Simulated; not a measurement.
# Simulated STM of Fe(100)-c(2x2)-As, top site, part 2 of 3

Aim: Tersoff-Hamann images and vacuum spectra of Fe(100)-c(2x2)-As, top site.

Plane-wave DFT, LDA, built-in PAW (the session's first sound run).

So far. Step 2 (Relaxation): The work function of the upper face is 5.08 eV.

### Step 3. Band densities for the images

This step: plane-wave DFT, LDA, built-in PAW; Tersoff-Hamann images.

In the Tersoff-Hamann model the current follows the density of the states between the Fermi level and the bias, at the tip's place. That density is a faint tail, so the mesh is dense, empty bands are added and converged tightly, and narrow windows give the spectrum.

input.yaml

```yaml
crystal:
  lattice:
    - [4.058792924, 0.0, 0.0]
    - [0.0, 4.058792924, 0.0]
    - [0.0, 0.0, 25.2997077958]
  atoms:
    - { symbol: Fe, position: [0.0, 0.0, 0.3359722598], spin: 2.5 }
    - { symbol: Fe, position: [0.5, 0.5, 0.3359722598], spin: 2.5 }
    - { symbol: Fe, position: [0.0, 0.5, 0.3926922825], spin: 2.5 }
    - { symbol: Fe, position: [0.5, 0.0, 0.3926922825], spin: 2.5 }
    - { symbol: Fe, position: [0.0, 0.0, 0.4423104457], spin: 2.5 }
    - { symbol: Fe, position: [0.5, 0.5, 0.4448249245], spin: 2.5 }
    - { symbol: Fe, position: [0.0, 0.5, 0.4980888733], spin: 2.5 }
    - { symbol: Fe, position: [0.5, 0.0, 0.4980888733], spin: 2.5 }
    - { symbol: Fe, position: [0.0, 0.0, 0.5411458135], spin: 2.5 }
    - { symbol: Fe, position: [0.5, 0.5, 0.5505524122], spin: 2.5 }
    - { symbol: As, position: [0.0, 0.0, 0.62291138] }
magnetization:
  spin_polarized: true
kpoints:
  mp_grid: { grid: [16, 16, 1] }
hamiltonian:
  xc: lda
scf:
  occupations: { method: fermi_dirac, width: 0.05 }
  convergence: { dr2_threshold: 1.0e-09 }
  n_extra_bands: 23
efield:
  axis: 3
  dipole_correction: true
  ramp_position: 0.97
  ramp_width: 0.06
output:
  band_densities:
    - { e_range: [-0.2, 0] }
    - { e_range: [-0.7, 0] }
    - { e_range: [-1.5, 0] }
    - { e_range: [0, 0.2] }
    - { e_range: [0, 0.7] }
    - { e_range: [0, 1.5] }
    - { e_range: [-2.0, -1.8] }
    - { e_range: [-1.8, -1.6] }
    - { e_range: [-1.6, -1.4] }
    - { e_range: [-1.4, -1.2] }
    - { e_range: [-1.2, -1.0] }
    - { e_range: [-1.0, -0.8] }
    - { e_range: [-0.8, -0.6] }
    - { e_range: [-0.6, -0.4] }
    - { e_range: [-0.4, -0.2] }
    - { e_range: [0.2, 0.4] }
    - { e_range: [0.4, 0.6] }
    - { e_range: [0.6, 0.8] }
    - { e_range: [0.8, 1.0] }
    - { e_range: [1.0, 1.2] }
    - { e_range: [1.2, 1.4] }
    - { e_range: [1.4, 1.6] }
    - { e_range: [1.6, 1.8] }
    - { e_range: [1.8, 2.0] }
  band_residual_tolerance: 0.0001
  dos: { projected: true, e_range: [-5, 4] }
  write_potential: true
  write_density: true
  volumetric_format: npy
```

The run is started by

```console
$ dft run input.yaml --threads 4 --pin off --max-ram 6144MiB --backend cpu --events-out ev --progress --plain --runs-dir out
```

Numbers of over 12 decimals in the logs are rounded to 6 here.

What it wrote:

```text
Warning: the band count 111 (scf.n_extra_bands) hosts the net moment |M| = 25.0000 μB (N_el = 175) but caps the reachable moment at 2·n_bands − N_el = 47.0000 μB, below the 120 bands that the automatic rule leaves for it — a moment growing past the seed, or the majority channel's smearing tail, pins there with fewer empty majority states than that count leaves; raise or omit scf.n_extra_bands unless the cap is intended
[...]
Crystal: 11 atoms, lattice volume = 416.782 Å³
Basis set: ecut = 420 eV, 8141 PW (Γ)
Bands: 111, of which v1, the nominal top of the filled ones, is band 88 counted from 1 (87 counted from 0)
Symmetry: 8 space group operations
k-points: 45 of 256
[...]
Starting moments: Σ|m| = 25 μB on 10 of 11 sites
[...]
SCF iter   1: F=—  HF=-48965.639259 eV  |F-HF|=—  |Δ(HF+E_count)|=         —  Δρ=5.12e-2 (↑4.89e-2 ↓5.12e-2)  dr2=3.91e1  dr2_m=7.04e0  M=22.016 μB ∫|m|=22.416 μB  β_m=1.00  ethr=3.10e-3  p=0.000 e·Å  D=1.24e-6 V/Å  ΔV_dip=-0.00 eV  dr2_dipole=1.31e-1  V_vac-E_F(+/−)=7.51/7.51 eV  ⟨swp⟩=9.8  Hψ=53005  notcnv=0  defer=37
[...]
SCF iter  19: F=-48966.084278 eV  HF=-48966.084278 eV  |F-HF|=2.91e-11  |Δ(HF+E_count)|=   7.28e-9  Δρ=3.80e-8 (↑2.75e-8 ↓3.80e-8)  dr2=2.78e-11  dr2_m=1.05e-12  M=22.033 μB ∫|m|=22.968 μB  ethr=1.00e-12  p=-0.080 e·Å  D=-3.49e-2 V/Å  ΔV_dip=0.88 eV  dr2_dipole=1.98e-12  V_vac-E_F(+/−)=5.08/4.20 eV  ⟨swp⟩=3.7  Hψ=26150  notcnv=0
SCF 1 converged in 19 iterations: F = -48966.084278 eV  dr2 = 2.78e-11
[...]
NSCF: frozen V_eff on 45 k-points
efield: sawtooth ramp at fractional position 0.9700 (kept from the solve that this one continues, or follows in the run), width 0.0600; the density the first Hamiltonian is built on has a dipole p = -0.080 e·Å; the dipole correction subtracts the counter field D = -3.49e-2 V/Å, which shifts the + side's vacuum level by +0.88 eV against the − side's; the planar-averaged density in the ramp window peaks in size at 2.0e-5 e/Å³
SCF converged after 19 iterations
Magnetization: 22.0330 μB (98.5165 up, 76.4835 down)
Absolute magnetization: 22.9671 μB (∫|ρ↑−ρ↓|, with the PAW one-centre terms)
[...]
Per-site moments (μB) at R_I (Å): [(2.900708, 1.025266), (2.921490, 1.025266), (2.198721, 0.984337), (2.198721, 0.984337), (2.208315, 0.984337), (2.259385, 0.998391), (1.845566, 0.950102), (1.845566, 0.950102), (0.687575, 0.853316), (2.725215, 1.000277), (-0.060642, 0.853316)]
Free energy (F): -48966.084278 eV
[...]
Internal energy: -48965.981473 eV  (E = F + TS)
E sigma→0 (E₀):  -48966.032876 eV
Entropy (-TS):   -0.102805 eV (-9.346 meV/atom)
Fermi energy:    2.407837 eV
Dipole field:    D = -0.034945 V/Å  (p = -0.080488 e·Å, saw-weighted, corrected)
Work function:   Φ+ = 5.0835 eV   Φ− = 4.1994 eV
[...]
--- Band table (eV; the first three rows and the last of 90) ---
  k-point 0 ↑: bands = [... 84 lower, 1.2198, 1.2895, 1.3311, 1.3311, 1.4008, 1.4554, 1.5280, 1.5776, ... 19 higher]
  k-point 1 ↑: bands = [... 84 lower, 1.1816, 1.2834, 1.2893, 1.3352, 1.4143, 1.4552, 1.5124, 1.5998, ... 19 higher]
  k-point 2 ↑: bands = [... 84 lower, 1.1072, 1.2616, 1.3372, 1.3522, 1.4225, 1.4514, 1.4932, 1.6036, ... 19 higher]
  k-point 44 ↓: bands = [... 84 lower, 3.2771, 3.5647, 3.5647, 3.5923, 3.6165, 3.7182, 3.8026, 3.8026, ... 19 higher]
--- Band densities, each state counted as filled ---
  window                                       electrons  max residual (eV)  cut levels
  e_range: [-0.2, 0]                 1.132812 + 1.820312             3.6e-6           0
  e_range: [-0.7, 0]                 5.699219 + 4.921875             3.6e-6           0
  e_range: [-1.5, 0]               17.039062 + 12.386719             3.6e-6           0
  e_range: [0, 0.2]                  0.820312 + 1.511719             7.6e-6           0
  e_range: [0, 0.7]                  2.746094 + 5.519531             5.6e-6           0
  e_range: [0, 1.5]                 5.195312 + 17.804688             5.7e-6           0
  e_range: [-2, -1.8]                2.457031 + 1.824219             2.8e-6           0
  e_range: [-1.8, -1.6]              2.128906 + 1.613281             2.7e-6           0
  e_range: [-1.6, -1.4]              2.199219 + 2.136719             2.7e-6           0
  e_range: [-1.4, -1.2]              2.371094 + 2.242188             2.5e-6           0
  e_range: [-1.2, -1]                3.308594 + 1.878906             2.6e-6           0
  e_range: [-1, -0.8]                3.203125 + 1.546875             2.4e-6           0
  e_range: [-0.8, -0.6]              2.492188 + 1.597656             2.8e-6           0
  e_range: [-0.6, -0.4]              1.781250 + 1.378906             2.7e-6           0
  e_range: [-0.4, -0.2]              1.535156 + 0.851562             2.6e-6           0
  e_range: [0.2, 0.4]                0.750000 + 1.785156             3.3e-6           0
  e_range: [0.4, 0.6]                0.816406 + 1.437500             4.0e-6           0
  e_range: [0.6, 0.8]                0.625000 + 1.929688             3.7e-6           0
  e_range: [0.8, 1]                  0.585938 + 2.312500             4.3e-6           0
  e_range: [1, 1.2]                  0.753906 + 2.550781             4.0e-6           0
  e_range: [1.2, 1.4]                0.375000 + 3.984375             4.9e-6           0
  e_range: [1.4, 1.6]                0.578125 + 4.031250             5.7e-6           0
  e_range: [1.6, 1.8]                0.265625 + 2.117188             6.5e-6           0
  e_range: [1.8, 2]                  0.203125 + 1.628906             6.1e-6           0
```

Elapsed: 11 min, on 4 threads of Arm Neoverse V1, shared host; peak memory 4.2 GiB; 44 min of CPU time.

In the SCF lines HF is the Harris–Foulkes energy and dr2 the Hartree energy of the density residual, in eV; the loop may stop once dr2 is under the threshold and the program's other checks hold. Hψ counts applications of the Hamiltonian.

This step gave:

```yaml
energy_at_zero_smearing: -48966.0329 eV
total_moment: 22.03 μB
work_function_upper_face: 5.084 eV
work_function_lower_face: 4.199 eV
dipole_along_the_normal: -0.08049 e·Å
decay_constant_at_minus_0p2_v: 1.464 Å⁻¹
decay_constant_at_minus_0p7_v: 1.425 Å⁻¹
decay_constant_at_minus_1p5_v: 1.406 Å⁻¹
decay_constant_at_plus_0p2_v: 1.328 Å⁻¹
decay_constant_at_plus_0p7_v: 1.259 Å⁻¹
decay_constant_at_plus_1p5_v: 1.171 Å⁻¹
step_between_the_vacuum_levels: 0.8841 eV
```

Tip height over the top atom over a1 and a2. Constant current at the density 2.209e-08 e/Å^3, sample bias +0.2 V.

Ten even steps from '0' (4.85 Å) to '9' (5.10 Å), each cell a mean:
```
000012233455566666555433221000
000112234455666666655443221100
111122344556666666665544322111
222233445566777777766554433222
233334456667777777776665443333
334445566777888888877766554443
444555667788888888888776655544
555566677888999999988877666555
555666778889999999998887766655
666667778899999999999887776666
666667788899999999999888776666
666667788899999999999888776666
556666778889999999998887766665
555566777888999999988877766555
445556667788889998888776665554
444445566778888888887766554444
333344556677778887777665544333
222233445666777777766654433222
111223344556666766665544332211
001112334455666666655443321110
000012234455566666555443221000
000011233445556665554433211000
```
Columns: a1 from 0 to 0.967; rows upwards: a2 from 0 to 0.967.

Tip height over the top atom over a1 and a2. Constant current at the density 5.216e-06 e/Å^3, sample bias -0.2 V, tip polarisation 0.4 along the up spin.

Ten even steps from '_' (2.65 Å) to '@' (3.26 Å), each cell a mean:
```
@@@@@@@@@@%%%%####**++++==----------==++++**####%%%%@@@@@@@@
@@@@@@@@@@%%%%####**++++==----------==++++**####%%%%@@@@@@@@
@@@@@@@@%%%%####****++====----------====++****####%%%%@@@@@@
%%%%%%%%%%####****++++==----::::::----==++++****####%%%%%%%%
%%%%%%######****++++==----::::::::::----==++++****######%%%%
########******++++==----::::::..::::::----==++++******######
********++++++====----::::..........::::----====++++++******
++++++++++======----::::......__......::::----======++++++++
==========------::::......__________......::::------========
------------::::::......______________......::::::----------
----------::::::......__________________......::::::--------
------------::::::....__________________....::::::----------
========------::::::....______________....::::::------======
++++++========----::::......______......::::----========++++
******++++++++====----::::..........::::----====++++++++****
####********++++====----::::......::::----====++++********##
############****++++==----::::::::::----==++++****##########
%%%%%%%%%%####****++====----::::::----====++****####%%%%%%%%
@@@@@@%%%%%%####****++====----------====++****####%%%%%%@@@@
@@@@@@@@@@%%%%####**++++==----------==++++**####%%%%@@@@@@@@
@@@@@@@@@@%%%%####**++++==----------==++++**####%%%%@@@@@@@@
@@@@@@@@@@%%%%####**++++====------====++++**####%%%%@@@@@@@@
```
Columns: a1 from 0 to 0.967; rows upwards: a2 from 0 to 0.967.

Tip height over the top atom over a1 and a2. Constant current at the density 2.453e-05 e/Å^3, sample bias -0.7 V, tip polarisation 0.4 along the up spin.

Values in Å, 12 rows by 16 columns, each cell a mean:
```
3.24 3.23 3.20 3.15 3.09 3.02 2.95 2.89 2.88 2.92 2.98 3.05 3.12 3.18 3.21 3.24
3.21 3.19 3.16 3.12 3.06 2.99 2.92 2.87 2.86 2.89 2.95 3.02 3.09 3.14 3.18 3.20
3.14 3.13 3.10 3.05 3.00 2.93 2.87 2.82 2.81 2.84 2.90 2.96 3.03 3.08 3.11 3.13
3.05 3.04 3.01 2.97 2.92 2.86 2.81 2.77 2.76 2.78 2.83 2.89 2.95 2.99 3.03 3.05
2.95 2.94 2.92 2.88 2.84 2.79 2.74 2.71 2.70 2.72 2.76 2.81 2.86 2.90 2.93 2.95
2.89 2.88 2.86 2.83 2.79 2.74 2.70 2.67 2.67 2.68 2.72 2.77 2.81 2.85 2.87 2.89
2.91 2.90 2.88 2.85 2.80 2.76 2.71 2.68 2.68 2.69 2.73 2.78 2.82 2.86 2.89 2.91
2.99 2.98 2.95 2.92 2.87 2.82 2.76 2.73 2.72 2.74 2.79 2.84 2.89 2.94 2.97 2.98
3.09 3.08 3.05 3.01 2.96 2.89 2.83 2.79 2.78 2.81 2.86 2.92 2.98 3.03 3.07 3.09
3.17 3.16 3.13 3.08 3.03 2.96 2.89 2.84 2.83 2.86 2.92 2.99 3.05 3.11 3.14 3.16
3.22 3.21 3.18 3.14 3.08 3.01 2.94 2.88 2.87 2.90 2.97 3.04 3.11 3.16 3.20 3.22
3.25 3.23 3.20 3.16 3.10 3.03 2.95 2.90 2.88 2.92 2.99 3.06 3.13 3.18 3.22 3.24
```
Columns: a1 from 0 to 0.967; rows upwards: a2 from 0 to 0.967.

Tip height over the top atom over a1 and a2. Constant current at the density 8.698e-08 e/Å^3, sample bias -0.7 V, tip polarisation 0.4 along the up spin.

Ten even steps from '0' (4.90 Å) to '9' (5.13 Å), each cell a mean:
```
999988776544332223344567788999
999988766544322222344566788999
998887765543322222334556778889
888777655443222222234455677788
777766554432221112223445566777
666655543322111111122334555666
555544433221110001112233444555
444443322211100000111222334444
333332221110000000001112223333
332222211100000000000111222223
222222111100000000000111122222
222222211100000000000111222222
333322221110000000001112222333
444333322111000000011122333344
555444333221110001112233344455
666555443322111111122334455566
777666554332211111223345566677
887776655433222122233455667778
888887765543322222334556778888
999988766544322222344566788999
999988776544332223344567788999
999998776554332223345567789999
```
Columns: a1 from 0 to 0.967; rows upwards: a2 from 0 to 0.967.

Density over a1 and a2. Constant height 5 Å over the top atom, sample bias +0.2 V, tip polarisation 0.4 along the up spin.

Values in units of 1e-8 e/Å³, 12 rows by 16 columns, each cell a mean:
```
1.9 1.9 2.0 2.2 2.3 2.5 2.6 2.7 2.7 2.7 2.6 2.4 2.3 2.1 2.0 1.9
2.0 2.0 2.1 2.3 2.4 2.6 2.7 2.8 2.8 2.8 2.7 2.5 2.4 2.2 2.1 2.0
2.2 2.3 2.3 2.5 2.6 2.8 2.9 2.9 3.0 2.9 2.8 2.7 2.6 2.4 2.3 2.2
2.4 2.5 2.5 2.7 2.8 2.9 3.0 3.1 3.1 3.1 3.0 2.9 2.7 2.6 2.5 2.4
2.6 2.6 2.7 2.8 3.0 3.1 3.2 3.2 3.2 3.2 3.1 3.0 2.9 2.8 2.7 2.6
2.7 2.7 2.8 2.9 3.0 3.1 3.2 3.3 3.3 3.3 3.2 3.1 3.0 2.8 2.7 2.7
2.6 2.7 2.8 2.9 3.0 3.1 3.2 3.3 3.3 3.2 3.2 3.1 2.9 2.8 2.7 2.7
2.5 2.6 2.7 2.8 2.9 3.0 3.1 3.2 3.2 3.2 3.1 3.0 2.8 2.7 2.6 2.5
2.3 2.4 2.5 2.6 2.7 2.9 3.0 3.0 3.0 3.0 2.9 2.8 2.7 2.5 2.4 2.3
2.1 2.2 2.3 2.4 2.6 2.7 2.8 2.9 2.9 2.9 2.8 2.6 2.5 2.3 2.2 2.1
1.9 2.0 2.1 2.2 2.4 2.5 2.7 2.7 2.7 2.7 2.6 2.5 2.3 2.2 2.0 1.9
1.8 1.9 2.0 2.1 2.3 2.5 2.6 2.7 2.7 2.6 2.5 2.4 2.2 2.1 1.9 1.8
```
Columns: a1 from 0 to 0.967; rows upwards: a2 from 0 to 0.967.

Local density of states 4 A over the top atom against energy, zero at the Fermi level; values in e/(Å³ eV):

| energy (eV) | mean over the cell | over As (atom 11) |
| --- | --- | --- |
| -1.90 | 1.0e-5 | 1.9e-5 |
| -1.70 | 9.7e-6 | 1.6e-5 |
| -1.50 | 8.6e-6 | 1.5e-5 |
| -1.30 | 5.3e-6 | 9.6e-6 |
| -1.10 | 6.0e-6 | 1.3e-5 |
| -0.90 | 5.1e-6 | 1.0e-5 |
| -0.70 | 3.5e-6 | 6.4e-6 |
| -0.50 | 3.4e-6 | 6.0e-6 |
| -0.30 | 1.9e-6 | 4.0e-6 |
| -0.10 | 1.5e-6 | 3.3e-6 |
| 0.10 | 1.5e-6 | 1.1e-6 |
| 0.30 | 4.5e-6 | 3.7e-6 |
| 0.50 | 9.0e-6 | 6.8e-6 |
| 0.70 | 1.4e-5 | 1.9e-5 |
| 0.90 | 1.3e-5 | 1.7e-5 |
| 1.10 | 2.8e-5 | 3.7e-5 |
| 1.30 | 2.5e-5 | 3.1e-5 |
| 1.50 | 2.8e-5 | 4.4e-5 |
| 1.70 | 2.0e-5 | 2.2e-5 |
| 1.90 | 1.5e-5 | 1.6e-5 |

The spin polarisation of the vacuum states at 4 A by energy, zero at the Fermi level:

| energy (eV) | mean over the cell | over As (atom 11) |
| --- | --- | --- |
| -1.90 | 0.0240 | 0.0535 |
| -1.70 | -0.510 | -0.403 |
| -1.50 | -0.407 | -0.229 |
| -1.30 | -0.371 | -0.309 |
| -1.10 | -0.109 | -0.0374 |
| -0.90 | 0.0198 | 0.00321 |
| -0.70 | -0.220 | -0.283 |
| -0.50 | -0.410 | -0.545 |
| -0.30 | -0.163 | -0.442 |
| -0.10 | -0.123 | -0.465 |
| 0.10 | 0.357 | 0.263 |
| 0.30 | 0.105 | -0.0813 |
| 0.50 | 0.624 | 0.363 |
| 0.70 | 0.405 | 0.377 |
| 0.90 | 0.501 | 0.633 |
| 1.10 | 0.596 | 0.710 |
| 1.30 | -0.298 | 0.0129 |
| 1.50 | 0.270 | 0.391 |
| 1.70 | -0.269 | -0.358 |
| 1.90 | -0.417 | -0.338 |

States from -0.2 to 0 eV. Table of planar mean of the window's density by height over the top atom:

| height over the top atom (Å) | planar mean of the window's density (e/Å³) |
| --- | --- |
| 1.50 | 3.7e-4 |
| 1.75 | 1.9e-4 |
| 2.00 | 9.8e-5 |
| 2.25 | 4.9e-5 |
| 2.50 | 2.4e-5 |
| 2.75 | 1.2e-5 |
| 3.00 | 5.6e-6 |
| 3.25 | 2.7e-6 |
| 3.50 | 1.3e-6 |
| 3.75 | 6.2e-7 |
| 4.00 | 3.0e-7 |
| 4.25 | 1.4e-7 |
| 4.50 | 6.9e-8 |
| 4.75 | 3.3e-8 |
| 5.00 | 1.6e-8 |
| 5.25 | 7.9e-9 |
| 5.50 | 3.9e-9 |
| 5.75 | 1.9e-9 |
| 6.00 | 9.5e-10 |
| 6.25 | 4.8e-10 |
| 6.50 | 2.4e-10 |
| 6.75 | 1.2e-10 |
| 7.00 | 6.7e-11 |
| 7.25 | 3.8e-11 |

Projected DOS per atom over height of the atomic layer and energy from the Fermi level. Layers: Fe2 Fe2 Fe2 Fe2 Fe2 As from below.

Ten even steps from '0' (0.05 states/eV) to '9' (3.02 states/eV), each cell a mean:
```
000000
000000
000000
121101
243221
466552
544654
433333
612242
533341
254451
489742
697843
765554
534594
843462
644463
545551
444441
233320
123210
012100
```
Columns: height of the atomic layer (Å) from 8.5 to 15.8 (not evenly spaced); rows upwards: energy from the Fermi level (eV) from -4.97 to 3.71.

Site moment by atom:

| atom | site moment (μB) |
| --- | --- |
| Fe1 | 2.90 |
| Fe2 | 2.92 |
| Fe3 | 2.20 |
| Fe4 | 2.20 |
| Fe5 | 2.21 |
| Fe6 | 2.26 |
| Fe7 | 1.85 |
| Fe8 | 1.85 |
| Fe9 | 0.69 |
| Fe10 | 2.73 |
| As11 | -0.06 |

Spin density in the ca plane at fractional y = 0.000, with atoms of Fe and As within 0.2 Å of it.

Ten even steps from '0' (0.0 e/Å³) to '9' (5.4 e/Å³), each cell a mean:
```
00015610000252000001000000000000000000000000
00001100000000000000000000000000000000000000
00000000000000000000000000000000000000000000
00000000000000000000000000000000000000000000
00000001441000024100000000000000000000000000
00000001671000047200000000000000000000000000
00000000220000011000000000000000000000000000
00000000000000000000000000000000000000000000
00000000000000000000000000000000000000000000
00002300000121000000000000000000000000000000
00028920000484000012000000000000000000000000
```
Columns run along c (16.0 Å, from fractional 0.27 to 0.90 of the cell), rows up along a (4.1 Å). Atoms in or near the plane, at fractional coordinates: Fe at (0.34, 0.00), Fe at (0.39, 0.50), Fe at (0.44, 0.00), Fe at (0.50, 0.50), Fe at (0.54, 0.00), As at (0.62, 0.00).

Band density in the ca plane at fractional y = 0.000, with atoms of Fe and As within 0.2 Å of it.

Ten steps, logarithmic in the rise over the least value, from '0' (0.00 Å⁻³) to '9' (0.57 Å⁻³), each cell a mean:
```
11368963113786311378621110111000000000000000
11245542112454211245311122211000000000000000
11223322222222222222111111111000000000000000
11112224554212244321111111110000000000000000
11111125885212478631110111000000000000000000
11111125995112479731110011000000000000000000
11111125775212356521111111100000000000000000
11122223332222222221111111110000000000000000
11234432111343211233211122211000000000000000
11357752112675311367521111211000000000000000
11369963113797311279621100111100000000000000
```
Columns run along c (16.0 Å, from fractional 0.27 to 0.90 of the cell), rows up along a (4.1 Å). Atoms in or near the plane, at fractional coordinates: Fe at (0.34, 0.00), Fe at (0.39, 0.50), Fe at (0.44, 0.00), Fe at (0.50, 0.50), Fe at (0.54, 0.00), As at (0.62, 0.00).

(Continued in part 3 of 3.)

[Logs are printed without paths, hosts, clocks, repeated set-up lines and the standing remarks that a program may print on its own settings, such as how far it seeks lower states.]

[Hosts, paths, dates, database ids (printed as entryN), source tags and the programs' standing remarks are cut or masked in the printed files.]
